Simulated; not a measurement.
**SiGe2 (model cell, started as antifluorite): converging a phonon calculation**

How do the frequencies of SiGe2 (model cell, started as antifluorite) move with q mesh, k mesh and cutoff?

Method: DFT PBEsol, scalar-relativistic, plane waves, PAW.

The structure was built from a prototype and need not be the compound's stable phase.

## (1) The starting structure

The structure is cubic, space group Fm-3m (No. 225). The conventional cell has a = 6.120 Å, b = 6.120 Å, c = 6.120 Å, α = 90.00°, β = 90.00°, γ = 90.00°. Nearest to Si lie 8 Ge at 2.65 Å. Nearest to Ge lie 4 Si at 2.65 Å. Farther neighbours are not listed.

## (2) Tight relaxation

Phonons need a cell at rest on their own settings, so the relaxation is repeated with tight tolerances on forces and stress, using the mesh and the filling of the phonon run that follows.

Contents of input.yaml:

```yaml
crystal:
  lattice:
    - [0.0, 3.0597882199, 3.0597882199]
    - [3.0597882199, 0.0, 3.0597882199]
    - [3.0597882199, 3.0597882199, 0.0]
  atoms:
    - { symbol: Si, position: [0.0, 0.0, 0.0] }
    - { symbol: Ge, position: [0.25, 0.25, 0.25] }
    - { symbol: Ge, position: [0.75, 0.75, 0.75] }
kpoints:
  mp_grid: { grid: [12, 12, 12] }
hamiltonian:
  xc: pbesol
scf:
  occupations: { method: methfessel_paxton, width: 0.2 }
output:
  forces: true
  stress: true
  eigenvalues: true
  write_density: true
  write_potential: true
  elf: true
  volumetric_format: npy
relax:
  adjacent_minimum: "off"
  f_tol: 0.001
  max_steps: 60
  cell: { stress_tol: 0.01 }
```

Run with:

```console
dft run input.yaml --threads 8 --pin off --max-ram 14336MiB --backend cpu --events-out ev --progress --plain --runs-dir out
```

Numbers of over 12 decimals in the logs are rounded to 6 here.

Output:

```text
Engine: dft, aarch64-unknown-linux-gnu
Pseudopotentials: kind: paw
Pseudopotential: Si, paw, valence charge 4, recommended cutoff 420 eV (normal), Si.paw
Pseudopotential: Ge, paw, valence charge 14, recommended cutoff 420 eV (normal), Ge.paw
Functional definition: PBEsol
  exchange = pbesol_x
  correlation = pbesol_c
Crystal: 3 atoms, lattice volume = 57.293 Å³
[...]
F+E_penalty+E_count = -9127.46405976 eV   max|allowed force component| = 1.234e-17 eV/Å   (the final SCF, on the basis selected at the relaxed cell)
  cell:  # Å, volume = 57.2933 Å³
    - [0.0, 3.0597882199, 3.0597882199]
    - [3.0597882199, 0.0, 3.0597882199]
    - [3.0597882199, 3.0597882199, 0.0]
  atoms:
    - { symbol: Si, position: [0.0, 0.0, 0.0] }
    - { symbol: Ge, position: [0.25, 0.25, 0.25] }
    - { symbol: Ge, position: [0.75, 0.75, 0.75] }
[key lines of the parts left out:]
SCF converged after 5 iterations
Free energy (F): -9127.464060 eV
Fermi energy:    9.579272 eV
P = ⅓ Tr σ = -0.0062 GPa (-0.062 kbar)
```

Wall time 1.6 s (8 threads of Arm Neoverse V2, shared host); peak memory 0.45 GiB.

Little changed from the start: no atom moved by 0.005 Å and no cell edge by 0.1 %.

Numbers from this step:

- pressure: -0.006221 GPa
- volume per atom: 19.10 Å³
- gap on the k-mesh: 0 eV

Electrostatic potential energy in the ac plane of a cell with a along [110], b along [-110] and c along [001] of the cube at fractional y = 0.000, with atoms of Si and Ge within 0.2 Å of it. With pseudopotentials it is smooth inside the atoms' cores, unlike the true potential.

Values in eV, 9 rows by 16 columns, each cell a mean:
```
-34  -9   7   5   3   7   0 -29 -34  -9   7   5   3   7   0 -29
  5   7  -1 -23 -26  -8   7   6   5   7  -1 -23 -26  -8   7   6
 12  10  -4 -27 -31 -12   8  12  12  10  -4 -27 -31 -12   8  12
 13  12   8  -1  -3   6  11  13  13  12   8  -1  -3   6  11  13
 13  13  12  10   9  11  13  13  13  13  12  10   9  11  13  13
 13  12   6  -9 -11   1  11  13  13  12   6  -9 -11   1  11  13
 11  10  -5 -29 -33 -14   8  11  11  10  -5 -29 -33 -14   8  11
 -3   5   2 -16 -19  -4   6   0  -3   5   2 -16 -19  -4   6   0
-39 -14   7   8   8   8  -3 -36 -39 -14   7   8   8   8  -3 -36
```
Columns run along a (8.7 Å; values clipped at the 3rd and 97th percentile), rows up along c (6.1 Å), edges of the conventional cell, whose origin can differ from the input's. Atoms in or near the plane, at fractional coordinates: Si at (0.00, 0.00), Si at (0.50, 0.00), Ge at (0.25, 0.25), Ge at (0.75, 0.25), Ge at (0.25, 0.75), Ge at (0.75, 0.75).

ELF in the ac plane of a cell with a along [110], b along [-110] and c along [001] of the cube at fractional y = 0.000, with atoms of Si and Ge within 0.2 Å of it. It is the smooth field of the valence electrons, not physical close to the nuclei.

Ten even steps from '_' (0.03) to '@' (0.71), each cell a mean:
```
++##@@%%**++++++##@@%%**++##@@%%**++++++##@@%%**
##@@@@%%**++++**##@@@@%%##@@@@%%**++++**##@@@@%%
##%%%%##++::::==**##%%%%##%%%%##++::::==**##%%%%
====++++--____..++**++======++++--____..++**++==
..::==++--..__::++++--....::==++--..__::++++--..
__..--++++==--++++==..____..--++++==--++++==..__
____..--==++++++==::________..--==++++++==::____
______..--====--::..__________..--====--::..____
______::====++==--..__________::====++==--..____
____::==++++++++++--..______::==++++++++++--..__
__..--++==::::--++==::..__..--++==::::--++==::..
::--==++--____..++++--::::--==++--____..++++--::
********==..__::++**************==..__::++******
%%@@@@##**==--++##%%@@%%%%@@@@##**==--++##%%@@%%
**%%@@%%**++++**##@@@@****%%@@%%**++++**##@@@@**
##**@@%%++====++##@@##++##**@@%%++====++##@@##++
```
Columns run along a (8.7 Å), rows up along c (6.1 Å), edges of the conventional cell, whose origin can differ from the input's. Atoms in or near the plane, at fractional coordinates: Si at (0.00, 0.00), Si at (0.50, 0.00), Ge at (0.25, 0.25), Ge at (0.75, 0.25), Ge at (0.25, 0.75), Ge at (0.75, 0.75).

Valence density in the ac plane of a cell with a along [110], b along [-110] and c along [001] of the cube at fractional y = 0.000, with atoms of Si and Ge within 0.2 Å of it. It is the smooth field of the valence electrons, not physical close to the nuclei.

Values in e/Å³, 9 rows by 16 columns, each cell a mean:
```
 0  0  0  0  0  0  0  0  0  0  0  0  0  0  0  0
 0  0  1  6 10  1  0  0  0  0  1  6 10  1  0  0
 0  0  1 10 18  1  0  0  0  0  1 10 18  1  0  0
 0  0  0  0  1  0  0  0  0  0  0  0  1  0  0  0
 0  0  0  0  0  0  0  0  0  0  0  0  0  0  0  0
 0  0  0  1  1  0  0  0  0  0  0  1  1  0  0  0
 0  0  1 13 24  1  0  0  0  0  1 13 24  1  0  0
 0  0  0  2  4  1  0  0  0  0  0  2  4  1  0  0
 0  0  0  0  0  0  0  0  0  0  0  0  0  0  0  0
```
Columns run along a (8.7 Å), rows up along c (6.1 Å), edges of the conventional cell, whose origin can differ from the input's. Atoms in or near the plane, at fractional coordinates: Si at (0.00, 0.00), Si at (0.50, 0.00), Ge at (0.25, 0.25), Ge at (0.75, 0.25), Ge at (0.25, 0.75), Ge at (0.75, 0.75).

The forces vanish by symmetry and the pressure is -0.006 GPa, within the tolerances set. The cell now holds 19.10 Å³/atom.

## (3) Phonons on a q mesh

Stability and thermal properties need the whole zone. Linear response on a 4×4×4 q mesh gives force constants as far as a supercell of that size would.

input.yaml, the sections that differ from step 2:

```yaml
output:
  eigenvalues: true
phonons:
  method: dfpt
  qmesh: [4, 4, 4]
  temperatures: { t_max: 1000, t_step: 50 }
  qpath:
    path:
      - [[0.0, 0.0, 0.0], [0.5, 0.0, 0.5], [0.625, 0.25, 0.625]]
      - [[0.375, 0.375, 0.75], [0.0, 0.0, 0.0], [0.5, 0.5, 0.5], [0.5, 0.25, 0.75], [0.5, 0.0, 0.5]]
    npoints: 10
# crystal, kpoints, hamiltonian, scf: as in step 2
# relax: removed
```

Output:

```text
Warning: phonons: the dynamical matrix that this run interpolates holds no multipole term above the dipole-dipole one, and a site of this crystal is no centre of inversion, so its interpolated transverse optical and acoustic branches and sound speeds can stay off near Gamma, and the density of states and the thermodynamics with them. What a run solves at a wave vector of phonons.qpoints, Gamma apart, where the deck admits one, is free of this, and under fd what a larger phonons.supercell samples
[...]
Crystal: 3 atoms, lattice volume = 57.293 Å³
Basis set: ecut = 420 eV, 1139 PW (Γ), exchange–correlation on 60×60×60 points (8 copies of the dense FFT grid, shifted against one another)
Bands: 20, of which v1, the nominal top of the filled ones, is band 16 counted from 1 (15 counted from 0)
Symmetry: 48 space group operations
k-points: 72 of 1728
[...]
SCF iter   1: F=—  HF=-9127.467814 eV  |F-HF|=—  |Δ(HF+E_count)|=         —  Δρ=2.76e-3  dr2=8.97e-3  ethr=1.77e-3  ⟨swp⟩=5.0  Hψ=6479  notcnv=0
[...]
SCF iter   7: F=-9127.464060 eV  HF=-9127.464060 eV  |F-HF|=1.82e-12  |Δ(HF+E_count)|=  3.26e-10  S|Δr|=    0.00e0  Δρ=8.68e-8  dr2=2.56e-12  ethr=1.00e-12  ⟨swp⟩=4.9  Hψ=7380  notcnv=0
SCF 1 converged in 7 iterations: F = -9127.464060 eV  dr2 = 2.56e-12
[...]
SCF iter   1: F=—  HF=-9127.464059 eV  |F-HF|=—  |Δ(HF+E_count)|=         —  Δρ=1.04e-7  dr2=6.38e-12  ethr=1.15e-8  ⟨swp⟩=3.6  Hψ=11138  notcnv=0
eigensolver tolerance schedule: the retry pair's looser diagonalisation over-reported the residual by 579050.70 of it (diagonalisation noise at an unbounded share of the residual, at the tolerance the schedule requests for it); recorded, not acted on — ethr = c·dr2/N_el stays at c = 1.0e-1
[...]
SCF iter   2: F=—  HF=-9127.464060 eV  |F-HF|=—  |Δ(HF+E_count)|=   3.47e-7  S|Δr|=    0.00e0  Δρ=4.92e-8  dr2=8.96e-13  ethr=1.00e-12  ⟨swp⟩=5.9  Hψ=6331  notcnv=0
SCF iter   3: F=-9127.464060 eV  HF=-9127.464060 eV  |F-HF|=0.00e0  |Δ(HF+E_count)|=    0.00e0  S|Δr|=    0.00e0  Δρ=2.60e-8  dr2=2.77e-13  ethr=1.00e-12  ⟨swp⟩=1.0  Hψ=3174  notcnv=0
SCF 2 converged in 3 iterations: F = -9127.464060 eV  dr2 = 2.77e-13
phonons: the bands overlap, so this run is a metal and interpolates without the dipole-dipole term. If the crystal is really an insulator or semiconductor, its LO-TO splitting is missing
NSCF: frozen V_eff on 72 k-points
[...]
DFPT response loops at q = (0, 0, 0) (fractional): preconditioner auto → Kerker (q_TF=auto, 2.476 Å⁻¹) (partly filled bands, converged f_vac=0.009); β = 1.00, the filter's whole step (`scf.mixing.beta` (0.50) is not read by the response loops under this deck's `scf.mixing.preconditioner`; to damp them name `kerker` or `kerker_dos`, under which they read `scf.mixing.beta`, and type it under 1.00, their step now; both keys bind the ground state too); Broyden in place of MSR1
[...]
SCF converged after 7 iterations
[...]
Free energy (F): -9127.464060 eV
[...]
Internal energy: -9127.461778 eV  (E = F + TS)
E sigma→0 (E₀):  -9127.463489 eV
Entropy (-TS):   -0.002282 eV (-0.761 meV/atom)
Fermi energy:    9.579272 eV
[...]
--- Band table (eV; the first three rows and the last of 72) ---
  k-point 0: bands = [... 12 lower, 7.8651, 7.8651, 7.8651, 8.4715, 8.4715, 8.4715, 8.5472, 13.6676]
  k-point 1: bands = [... 12 lower, 7.0677, 7.6183, 7.6183, 8.3833, 8.7351, 8.7351, 9.9939, 13.2508]
  k-point 2: bands = [... 12 lower, 6.3062, 7.2718, 7.2718, 8.8559, 9.0620, 9.0620, 11.6217, 12.8747]
  k-point 71: bands = [... 12 lower, 0.6953, 3.9765, 8.5586, 8.5586, 10.9811, 11.8526, 14.2268, 15.5409]
--- Phonons (Γ-DFPT): 2 representative perturbations + reference (Σ response iterations 6) ---
  ASR residual: 3.453e-5 → 0.000e0 eV/Å²; symmetrization residual: 1.161e-6 eV/Å²
  ASR residual per site (eV/Å²): 3.45e-5 1.73e-6 1.73e-6
  Γ frequencies (cm⁻¹): 0.00 0.00 0.00 140.40 140.40 140.40 233.43 233.43 233.43
--- Phonons (arbitrary-q DFPT): 8 irreducible q on the 4×4×4 mesh ---
  q = [0.0000, 0.0000, 0.0000] (star 1, of the zone-centre solve; hermiticity 4.92e-7, symmetrization 9.90e-13): -0.00 -0.00 0.00 140.40 140.40 140.40 233.43 233.43 233.43
  q = [0.0000, 0.0000, 0.2500] (star 8, 2 solved perturbations on 936 of 1728 k-point pairs; hermiticity 9.55e-7, symmetrization 1.99e-12): 13.52 13.52 61.08 94.25 121.03 121.03 218.63 224.49 224.49
[...]
q = [0.0000, 0.2500, 0.2500] (star 6, 4 solved perturbations in 1608 linear systems a pass and spin channel, the states on 510 of 1728 k-point pairs; hermiticity 1.42e-6, symmetrization 8.13e-13): -28.26 -28.26 76.12 109.26 109.26 111.09 197.05 216.43 216.43
[...]
sum rule: each row above includes the acoustic sum rule's correction from the zone centre's row sums; it moved no ω² by more than (0.58 cm⁻¹)²
  mesh force constants: q→R imaginary residual 5.28e-18; ASR residual 3.453e-5 → 0.000e0 eV/Å²; symmetrization residual 2.220e-15 eV/Å²
  interpolated dispersion: 62 rows × 9 modes
  density of states and harmonic sums: on the 20×20×20 q-mesh, interpolated from the force constants of a 4×4×4 supercell (no non-analytic term)
  largest difference from the sums on the solved wave vectors: F 2.09e-2 eV, S 2.16e-5 and C_V 1.64e-6 eV/K
  zero-point energy: 0.065412 eV/cell   skipped modes (ω ≤ 0): 256, of them read as no rigid motion or as one in doubt: 253 (1.070e0 modes/cell left out, lowest -47.44 cm⁻¹)   left out of the sums: 1.19e-1 of the cell's modes: C_V's classical limit lies that fraction below 3 k_B per atom; for a crystal, a wire or a layer, F and S can be off by more, and a phonons.interpolated_qmesh denser along its periods is the remedy for the sampling
```

Elapsed: 3.9 min, on 8 threads; peak memory 4.6 GiB.

This step gave:

| Quantity | Value |
| --- | --- |
| sum-rule residual before enforcement | 3.45e-5 eV/Å² |
| lowest frequency on the path | -47.67 cm⁻¹ |
| point group | m-3m |
| highest frequency on the path or at a solved wavevector | 233.4 cm⁻¹ |
| highest optical mode at the zone centre (no LO-TO term) | 233.4 cm⁻¹ |
| lowest optical zone-centre mode | 140.4 cm⁻¹ |
| lowest mode on the q mesh (acoustic modes at Γ apart) | -47.44 cm⁻¹ |

Frequencies (cm⁻¹) solved at each irreducible wavevector; negative means imaginary. Frequencies by wavevector, by row:

| q in reciprocal lattice units | star | mode 1 | mode 2 | mode 3 | mode 4 | mode 5 | mode 6 | mode 7 | mode 8 | mode 9 |
| --- | --- | --- | --- | --- | --- | --- | --- | --- | --- | --- |
| 0 0 0 | 1 | 0 | 0 | 0 | 140.4 | 140.4 | 140.4 | 233.4 | 233.4 | 233.4 |
| 0 0 0.25 | 8 | 13.5 | 13.5 | 61.1 | 94.2 | 121 | 121 | 218.6 | 224.5 | 224.5 |
| 0 0 -0.5 | 4 | 34.7 | 34.7 | 58.7 | 103.2 | 111.8 | 111.8 | 195.3 | 221.4 | 221.4 |
| 0 0.25 0.25 | 6 | -28.3 | -28.3 | 76.1 | 109.3 | 109.3 | 111.1 | 197.1 | 216.4 | 216.4 |
| 0 0.25 -0.5 | 24 | -28.7 | 32.5 | 65.5 | 94.2 | 100.2 | 115.9 | 202.7 | 222.1 | 224.8 |
| 0 0.25 -0.25 | 12 | -47.4 | -11.7 | 79.2 | 82.3 | 115.8 | 116.8 | 212.9 | 220.1 | 221.4 |
| 0 -0.5 -0.5 | 3 | 51.8 | 51.8 | 81.4 | 85.7 | 85.7 | 123.2 | 188.3 | 214.5 | 214.5 |
| 0.25 -0.5 -0.25 | 6 | -21.7 | 42.4 | 42.4 | 66.8 | 89.6 | 115.7 | 218 | 218 | 218.5 |

Interpolated from a 4×4×4 q mesh. The phonon branches at the labelled points (cm⁻¹):

| point | branch 1 | branch 2 | branch 3 | branch 4 | branch 5 | branch 6 | branch 7 | branch 8 | branch 9 |
| --- | --- | --- | --- | --- | --- | --- | --- | --- | --- |
| Γ | 0 | 0 | 0 | 140 | 140 | 140 | 233 | 233 | 233 |
| halfway | -28 | -28 | 76 | 109 | 109 | 111 | 197 | 216 | 216 |
| X | 52 | 52 | 81 | 86 | 86 | 123 | 188 | 214 | 214 |
| halfway | 47 | 49 | 69 | 83 | 89 | 121 | 194 | 216 | 220 |
| U | 35 | 38 | 47 | 78 | 97 | 121 | 206 | 219 | 226 |
| jump to K | 35 | 38 | 47 | 78 | 97 | 121 | 206 | 219 | 226 |
| halfway | -41 | -17 | 86 | 88 | 106 | 123 | 214 | 220 | 223 |
| Γ | 0 | 0 | 0 | 140 | 140 | 140 | 233 | 233 | 233 |
| halfway | 14 | 14 | 61 | 94 | 121 | 121 | 219 | 224 | 224 |
| L | 35 | 35 | 59 | 103 | 112 | 112 | 195 | 221 | 221 |
| halfway | -13 | 20 | 58 | 90 | 102 | 121 | 212 | 220 | 223 |
| W | -22 | 42 | 42 | 67 | 90 | 116 | 218 | 218 | 218 |
| halfway | 37 | 47 | 69 | 72 | 90 | 118 | 199 | 218 | 222 |
| X | 52 | 52 | 81 | 86 | 86 | 123 | 188 | 214 | 214 |

The phonon branches as a text plot (rows in cm⁻¹):

```
    228 |****           ****   *****************   *****    **
    216 |   **********************          **  *****************
    204 |    **         ***                   **   ***      **
    192 |      **   ****                        ***           ***
    181 |        ***
    169 |
    157 |
    146 |*                            **
    134 | **                      ****  ***
    122 |   ***     *****************    * ***       *****  *****
    110 |    ***  **        ********      *   ********    **
     99 |       **       ***     *         *******  *****
     87 |       * *******      **                     ** ********
     75 |      *      *  ******  *                      *    ****
     64 |    **        **   *     **       **    ******  *****
     52 |   *       ***** **              *  * **      **   * ***
     40 |  *      **    ***         *    *    *  **      ******
     28 |                  *         *        *** ****  *    *
     17 | **                *     ***   *   **     *  *     *
      5 |** *    *                   *******        *  *
     -7 |                  * **     **
    -18 |    **                *****                 ** ****
    -30 |      **                *
    -42 |                   *****
         Γ           X  U|K            Γ         L        W     X
```

Symmetry leaves 8 wavevectors to solve. The lowest mode among them, the acoustic zeros apart, lies at q = (0, 0.25, -0.25) and is imaginary, 47.4i cm⁻¹, so the energy falls along it.

(Continued in part 2 of 3.)

[Logs are printed without paths, hosts, clocks, repeated set-up lines and the standing remarks that a program may print on its own settings, such as how far it seeks lower states.]

[Hosts, paths, dates, database ids (printed as entryN), source tags and the programs' standing remarks are cut or masked in the printed files.]
